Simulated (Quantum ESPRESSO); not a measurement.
## NiS: which magnetic order is lowest

Wanted: the moments of NiS and the energy of each order that was tried.

Method: LDA with U = 6 eV on Ni d (ortho-atomic projectors); plane waves with GBRV 1.5 LDA potentials, no spin-orbit coupling, in Quantum ESPRESSO 7.5.

The database entry behind the starting cell differs from later determinations by our own check (about 0.4 % short), so it need not match the best structure at ambient conditions.

## Step 1: The starting structure

It takes space group P6_3/mmc (No. 194, hexagonal). Conventional cell: a = 3.425 Å, b = 3.425 Å, c = 5.340 Å, α = 90.00°, β = 90.00°, γ = 120.00°. Ni has 6 S at 2.39 Å and 2 Ni at 2.67 Å nearest. Nearest to S lie 6 Ni at 2.39 Å. Farther neighbours and most contacts between anions are not listed.

The cell comes from the Crystallography Open Database.

## Step 2: Start 1: ferro ++

The signs are those of the starting moments on the seeded atoms, the atoms that are given a moment.

Contents of pw.in:

```
&CONTROL
  calculation = 'scf'
  prefix = 'pwscf'
  outdir = './tmp'
  pseudo_dir = './pseudo'
  disk_io = 'nowf'
/
&SYSTEM
  ibrav = 0
  nat = 4
  ntyp = 2
  ecutwfc = 40
  ecutrho = 280
  nbnd = 35
  occupations = 'smearing'
  smearing = 'fd'
  degauss = 0.00367493
  nspin = 2
  starting_magnetization(1) = 0.1111
  starting_magnetization(2) = 0
/
&ELECTRONS
  conv_thr = 8d-09
  electron_maxstep = 150
  mixing_beta = 0.3
/
ATOMIC_SPECIES
Ni     58.6934 ni_lda_v1.4.uspp.F.UPF
S      32.0600 s_lda_v1.4.uspp.F.UPF
CELL_PARAMETERS angstrom
   3.4250000000    0.0000000000    0.0000000000
  -1.7125000000    2.9661370080    0.0000000000
   0.0000000000    0.0000000000    5.3400000000
ATOMIC_POSITIONS crystal
Ni      0.0000000000    0.0000000000    0.0000000000
Ni      0.0000000000    0.0000000000    0.5000000000
S       0.3333333333    0.6666666667    0.2500000000
S       0.6666666667    0.3333333333    0.7500000000
K_POINTS automatic
6 6 6 0 0 0
HUBBARD {ortho-atomic}
U Ni-3d 6.0000
```

On the command line:

```
> OMP_NUM_THREADS=1 mpirun -n 4 pw.x -nk 4 -in pw.in > pw.out
```

The log of the run:

```text
Program PWSCF v.7.5 starts

     Message from routine setup:
     using ibrav=0 with symmetry is DISCOURAGED, use correct ibrav instead

     K-points division:     npool     =       4
     Subspace diagonalization in iterative solution of the eigenvalue problem:

     G-vector sticks info
     --------------------
     sticks:   dense  smooth     PW     G-vecs:    dense   smooth      PW
     Sum         805     463    151                28913    12431    2189

     Using Slab Decomposition

     bravais-lattice index     =            0
     lattice parameter (alat)  =       6.4723  a.u.
     unit-cell volume          =     366.0915 (a.u.)^3
     number of atoms/cell      =            4
     number of atomic types    =            2
     number of electrons       =        48.00
     number of Kohn-Sham states=           35
     kinetic-energy cutoff     =      40.0000  Ry
     charge density cutoff     =     280.0000  Ry
     scf convergence threshold =      8.0E-09
     mixing beta               =       0.3000
     number of iterations used =            8  plain     mixing
     Exchange-correlation=  SLA  PZ   NOGX NOGC
                           (   1   1   0   0   0   0   0)
     Hubbard projectors: ortho-atomic
     Hubbard parameters of DFT+U (Dudarev formulation) in eV:
     U(Ni-3d) =  6.0000

     Internal variables: lda_plus_u =T, lda_plus_u_kind = 0

     Internal variables: orbital_resolved =F, hub_pot_fix =F, apply_U = F

     celldm(1)=   6.472312  celldm(2)=   0.000000  celldm(3)=   0.000000
     celldm(4)=   0.000000  celldm(5)=   0.000000  celldm(6)=   0.000000

     crystal axes: (cart. coord. in units of alat)
               a(1) = (   1.000000   0.000000   0.000000 )
               a(2) = (  -0.500000   0.866025   0.000000 )
               a(3) = (   0.000000   0.000000   1.559124 )

     reciprocal axes: (cart. coord. in units 2 pi/alat)
               b(1) = (  1.000000  0.577350 -0.000000 )
               b(2) = (  0.000000  1.154701  0.000000 )
               b(3) = (  0.000000 -0.000000  0.641386 )

     PseudoPot. # 1 for Ni read from file:
     ni_lda_v1.4.uspp.F.UPF
     Pseudo is Ultrasoft + core correction, Zval = 18.0
     Generated by new atomic code, or converted to UPF format
     Using radial grid of  865 points,  6 beta functions with:
                l(1) =   0
                l(2) =   0
                l(3) =   1
                l(4) =   1
                l(5) =   2
                l(6) =   2
     Q(r) pseudized with 10 coefficients,  rinner =    0.980   0.980   0.980
                                                       0.980   0.980

     PseudoPot. # 2 for S  read from file:
     s_lda_v1.4.uspp.F.UPF
     Pseudo is Ultrasoft + core correction, Zval =  6.0
     Generated by new atomic code, or converted to UPF format
     Using radial grid of  907 points,  6 beta functions with:
                l(1) =   0
                l(2) =   0
                l(3) =   1
                l(4) =   1
                l(5) =   2
                l(6) =   2
     Q(r) pseudized with  8 coefficients,  rinner =    1.300   1.300   1.300
                                                       1.300   1.300

     atomic species   valence    mass     pseudopotential
     Ni               18.00    58.69340     Ni( 1.00)
     S                 6.00    32.06000     S ( 1.00)

     Starting magnetic structure
     atomic species   magnetization
     Ni              0.111
     S               0.000

     24 Sym. Ops., with inversion, found (12 have fractional translation)

   Cartesian axes

     site n.     atom                  positions (alat units)
         1        Ni     tau(   1) = (   0.0000000   0.0000000   0.0000000  )
         2        Ni     tau(   2) = (   0.0000000   0.0000000   0.7795620  )
         3        S      tau(   3) = (  -0.0000000   0.5773503   0.3897810  )
         4        S      tau(   4) = (   0.5000000   0.2886751   1.1693431  )

     number of k points=    28  Fermi-Dirac smearing, width (Ry)=  0.0037
                       cart. coord. in units 2pi/alat
        k(    1) = (   0.0000000   0.0000000   0.0000000), wk =   0.0046296
        k(    2) = (   0.0000000   0.0000000   0.1068976), wk =   0.0092593
        k(    3) = (   0.0000000   0.0000000   0.2137953), wk =   0.0092593
        k(    4) = (   0.0000000   0.0000000  -0.3206929), wk =   0.0046296
        k(    5) = (   0.0000000   0.1924501   0.0000000), wk =   0.0277778
        [... 23 further k-points ...]

     Dense  grid:    28913 G-vectors     FFT dimensions: (  36,  36,  54)

     Smooth grid:    12431 G-vectors     FFT dimensions: (  27,  27,  48)

     Check: negative core charge=   -0.000010
     Generating pointlists ...
     new r_m :   0.2874 (alat units)  1.8598 (a.u.) for type    1
     new r_m :   0.2874 (alat units)  1.8598 (a.u.) for type    2

     Initial potential from superposition of free atoms

     starting charge      43.9999, renormalised to      48.0000

     STARTING HUBBARD OCCUPATIONS:

     =================== HUBBARD OCCUPATIONS ===================
     ------------------------ ATOM    1 ------------------------
     Tr[ns(  1)] (up, down, total) =   5.00000  3.00000  8.00000
     Atomic magnetic moment for atom   1 =   2.00000
     [... lines left out ...]
     ------------------------ ATOM    2 ------------------------
     Tr[ns(  2)] (up, down, total) =   5.00000  3.00000  8.00000
     Atomic magnetic moment for atom   2 =   2.00000
     [... lines left out ...]
     Number of occupied Hubbard levels =   16.0000

     Atomic wfc used for Hubbard projectors are orthogonalized

     Starting wfcs are   34 randomized atomic wfcs +    1 random wfcs

     Self-consistent Calculation

     iteration #  1     ecut=    40.00 Ry     beta= 0.30
     Davidson diagonalization with overlap
     ethr =  1.00E-02,  avg # of iterations =  6.2

     =================== HUBBARD OCCUPATIONS ===================
     ------------------------ ATOM    1 ------------------------
     Tr[ns(  1)] (up, down, total) =   1.40331  0.61109  2.01441
     Atomic magnetic moment for atom   1 =   0.79222
     [... lines left out ...]
     ------------------------ ATOM    2 ------------------------
     Tr[ns(  2)] (up, down, total) =   1.40331  0.61109  2.01441
     Atomic magnetic moment for atom   2 =   0.79222
     [... lines left out ...]
     Number of occupied Hubbard levels =    4.0288

     total energy              =    -706.27050498 Ry
     estimated scf accuracy    <      89.31308697 Ry

     total magnetization       =     1.60 Bohr mag/cell
     absolute magnetization    =     1.83 Bohr mag/cell

     iteration #  2     ecut=    40.00 Ry     beta= 0.30
     Davidson diagonalization with overlap
     ethr =  1.00E-02,  avg # of iterations =  3.0

     total energy              =    -732.02880998 Ry
     estimated scf accuracy    <      32.87511073 Ry

     total magnetization       =     0.19 Bohr mag/cell
     absolute magnetization    =     0.22 Bohr mag/cell

     iteration #  3     ecut=    40.00 Ry     beta= 0.30
     Davidson diagonalization with overlap
     ethr =  1.00E-02,  avg # of iterations =  2.0

     total energy              =    -732.96639755 Ry
     estimated scf accuracy    <       7.09333273 Ry

     total magnetization       =     0.60 Bohr mag/cell
     absolute magnetization    =     0.62 Bohr mag/cell

     [... further iterations left out ...]

     iteration # 44     ecut=    40.00 Ry     beta= 0.30
     Davidson diagonalization with overlap
     ethr =  3.31E-10,  avg # of iterations =  1.1

     total energy              =    -734.26823620 Ry
     estimated scf accuracy    <       0.00000023 Ry

     total magnetization       =     3.24 Bohr mag/cell
     absolute magnetization    =     3.25 Bohr mag/cell

     iteration # 45     ecut=    40.00 Ry     beta= 0.30
     Davidson diagonalization with overlap
     ethr =  3.31E-10,  avg # of iterations =  2.0

     total energy              =    -734.26823629 Ry
     estimated scf accuracy    <       0.00000008 Ry

     total magnetization       =     3.24 Bohr mag/cell
     absolute magnetization    =     3.25 Bohr mag/cell

     iteration # 46     ecut=    40.00 Ry     beta= 0.30
     Davidson diagonalization with overlap
     ethr =  1.65E-10,  avg # of iterations =  1.0

     total energy              =    -734.26823630 Ry
     estimated scf accuracy    <          8.8E-09 Ry

     total magnetization       =     3.24 Bohr mag/cell
     absolute magnetization    =     3.25 Bohr mag/cell

     iteration # 47     ecut=    40.00 Ry     beta= 0.30
     Davidson diagonalization with overlap
     ethr =  1.84E-11,  avg # of iterations =  2.0

     Magnetic moment per site  (integrated on atomic sphere of radius R)
     atom   1 (R=0.287)  charge= 16.4027  magn=  1.3126
     atom   2 (R=0.287)  charge= 16.4027  magn=  1.3126
     atom   3 (R=0.287)  charge=  4.0912  magn=  0.2137
     atom   4 (R=0.287)  charge=  4.0912  magn=  0.2137

     End of self-consistent calculation

     =================== HUBBARD OCCUPATIONS ===================
     ------------------------ ATOM    1 ------------------------
     Tr[ns(  1)] (up, down, total) =   4.89904  3.62335  8.52239
     Atomic magnetic moment for atom   1 =   1.27570
     [... lines left out ...]
     ------------------------ ATOM    2 ------------------------
     Tr[ns(  2)] (up, down, total) =   4.89904  3.62335  8.52239
     Atomic magnetic moment for atom   2 =   1.27570
     [... lines left out ...]
     Number of occupied Hubbard levels =   17.0448

     [... lines left out ...]
     the Fermi energy is    12.4095 ev

!    total energy              =    -734.26823632 Ry
     estimated scf accuracy    <          1.1E-09 Ry
     smearing contrib. (-TS)   =      -0.00135949 Ry
     internal energy E=F+TS    =    -734.26687683 Ry

     The total energy is F=E-TS. E is the sum of the following terms:
     one-electron contribution =    -518.70070693 Ry
     hartree contribution      =     283.80022528 Ry
     xc contribution           =     -87.24466669 Ry
     ewald contribution        =    -412.40287979 Ry
     Hubbard energy            =       0.28115129 Ry

     total magnetization       =     3.24 Bohr mag/cell
     absolute magnetization    =     3.25 Bohr mag/cell

     convergence has been achieved in  47 iterations

=------------------------------------------------------------------------------=
   JOB DONE.
=------------------------------------------------------------------------------=
```

It took 39 s on 4 MPI ranks of Intel Xeon 6975P-C (Granite Rapids), shared host; peak memory 0.45 GiB.

Spin moment in the atom's sphere by atom:

| atom | spin moment in the atom's sphere (μB) |
| --- | --- |
| Ni1 | 1.31 |
| Ni2 | 1.31 |
| S3 | 0.21 |
| S4 | 0.21 |

Read from the output:

* smearing term TS: 0.01850 eV
* magnetization: 3.245 μB
* absolute magnetization: 3.253 μB
* final state: ferromagnetic

(Continued in part 2 of 3.)

[Logs and program files are shortened in this print: banners, set-up blocks, solver, clock and traceback lines can be left out without a mark of their own.]

[Logs are printed without paths, hosts, clocks, repeated set-up lines and the standing remarks that a program may print on its own settings, such as how far it seeks lower states.]

[Hosts, paths, dates, database ids (printed as entryN), source tags and the programs' standing remarks are cut or masked in the printed files.]

[Where a cell is said to come from a database of computed structures, the database is the Materials Project.]
